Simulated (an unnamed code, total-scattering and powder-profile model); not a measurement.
**AlC: G(r) from the structure**

Space group F-43m (no. 216), a = 4.6560 Å.

```
site  atom    x    y    z
  4a    Al    0    0    0
  4c     C  1/4  1/4  1/4
```

The structure is made up (other elements in a known structure type) and was relaxed with DFT (PBE) in that symmetry; it need not be stable.

G(r) = 4πr[ρ(r) − ρ₀] is calculated in real space: each pair gives a Gaussian of variance (Ui + Uj)(1 − δ₂/r² + Qbroad²r²) and weight bi bj/⟨b⟩², damped by exp(−(Qdamp r)²/2) and cut at Qmax. Settings: X-ray weights (bi = Z), Uiso Al 0.0174, C 0.0216 Å², Qmax 25 Å⁻¹, Qdamp 0.02 Å⁻¹, Qbroad 0.017 Å⁻¹, δ₂ 1 Å², r up to 10.0 Å.

Predict G(r) up to 10 Å.

| maximum (Å) | G (Å⁻²) | heaviest pairs near it |
| --- | --- | --- |
| 2.01 | 2.0 | Al–C 2.016 Å, 4 per Al on average |
| 3.29 | 5.9 | Al–Al 3.292 Å, 12 per Al on average; C–C 3.292 Å, 12 per C on average |
| 3.84 | 1.8 | Al–C 3.861 Å, 12 per Al on average |

Weights bi bj/⟨b⟩² an atom pair: Al–Al 1.87, Al–C 0.86, C–C 0.40.

Maxima of clear prominence from the shortest distance on, r in Å (G in Å⁻²): 2.01 (2.0), 3.29 (5.9), 3.84 (1.8), 5.02 (-0.5), 5.74 (5.6), 6.79 (1.2), 7.38 (1.9), 8.76 (8.8).

Partial contributions at the maxima (each with its share of the baseline):

| r (Å) | Al-Al | Al-C | C-C |
| --- | --- | --- | --- |
| 2.00 | -0.9 | 3.1 | -0.2 |
| 3.30 | 6.1 | -1.3 | 1.1 |
| 3.85 | -1.7 | 3.9 | -0.4 |
| 5.00 | -1.9 | 1.7 | -0.4 |
| 5.75 | 5.5 | -1.0 | 1.0 |
| 6.80 | -1.2 | 2.6 | -0.2 |
| 7.40 | 2.9 | -1.6 | 0.5 |
| 8.75 | 6.6 | 1.1 | 1.2 |

Cost of the run (unnamed code, cell relaxation, PBE, AlC, 2 atoms, k-mesh 10×10×10, cutoff 420 eV): 2.5 s of wall time on 4 threads of Arm Neoverse V1, shared host.

[Logs are printed without paths, hosts, clocks, repeated set-up lines and the standing remarks that a program may print on its own settings, such as how far it seeks lower states.]

[A formula made up here can match a known compound.]
